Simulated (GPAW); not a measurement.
# OH/Ir(111): dipole along the normal against field, fitted and tested on a withheld row

System: OH/Ir(111), 4 Ir, 1 O and 1 H in the cell. Cell as run: a = 2.715, b = 2.715, c = 22.983 Å, angles 90.0, 90.0, 60.0°, 6 atoms. From the study “OH/Ir(111) in an electric field”.

Method: GPAW, PAW setups; slab in vacuum, relaxation; induced dipole against applied field (GPAW 26.7.0). Settings shared by all rows: cutoff 500 eV. The in-plane lattice was kept as typed, which isn't the functional's own and leaves some strain; spin-orbit coupling and temperature are left out.

Computed values, one withheld:

| field (V/Å) | dipole along the normal (e·Å) |
| --- | --- |
| -0.2 | 0.0195 |
| -0.1 | 0.0606 |
| -0.05 | ? |
| 0 | 0.1015 |
| 0.05 | 0.1217 |
| 0.1 | 0.1420 |
| 0.2 | 0.1824 |
| 0.3 | 0.2228 |

Q: Choose a law, fit it, and give the withheld dipole along the normal (field = -0.05 V/Å).

**Law.** In a weak field the induced dipole is proportional to the field, so the points should lie on a straight line whose intercept is the permanent dipole. In symbols, p = c0 + c1 F, with dipole along the normal in e·Å.

**Fit.** Least squares on 7 rows: the means are 0.05 for F and 0.1215 for the value; the sums about the means are Sxx = 0.175 and Sxy = 0.07112. So c1 = Sxy/Sxx = 0.4064 and c0 = 0.1215 − c1 × 0.05 = 0.10118.

| field (V/Å) | computed | fit | computed − fit |
| --- | --- | --- | --- |
| -0.2 | 0.0195 | 0.01990 | -0.00040 |
| -0.1 | 0.0606 | 0.06054 | 0.00006 |
| 0 | 0.1015 | 0.10118 | 0.00032 |
| 0.05 | 0.1217 | 0.12150 | 0.00020 |
| 0.1 | 0.1420 | 0.14182 | 0.00018 |
| 0.2 | 0.1824 | 0.18246 | -0.00006 |
| 0.3 | 0.2228 | 0.22310 | -0.00030 |

The slope, 0.406 e Å²/V, is the response of the cell; times 14.40 eV Å it is a polarisability volume α of 5.85 Å³. Over the cell's area of 6.385 Å², 4πα/A = 11.5 Å, which in a slab model is d (1 − 1/ε).

**Prediction.** At field = -0.05 V/Å the law predicts 0.08086 e·Å. The computed value is 0.0810 e·Å, 0.00014 above the prediction (0.2 % of it). The row lies between fitted rows, so this is an interpolation. The miss is smaller than the rms residual of the fit, 0.00025.

Measured cost of this study's runs, whether or not they are used above (GPAW, whole script, PBE, HIr4O, 6 atoms, k-mesh 13×13, cutoff 500 eV): 8 runs, 2.8 to 16 min each, on 1 thread of Arm Neoverse V1, shared host.

[Hosts, paths, dates, database ids (printed as entryN), source tags and the programs' standing remarks are cut or masked in the printed files.]
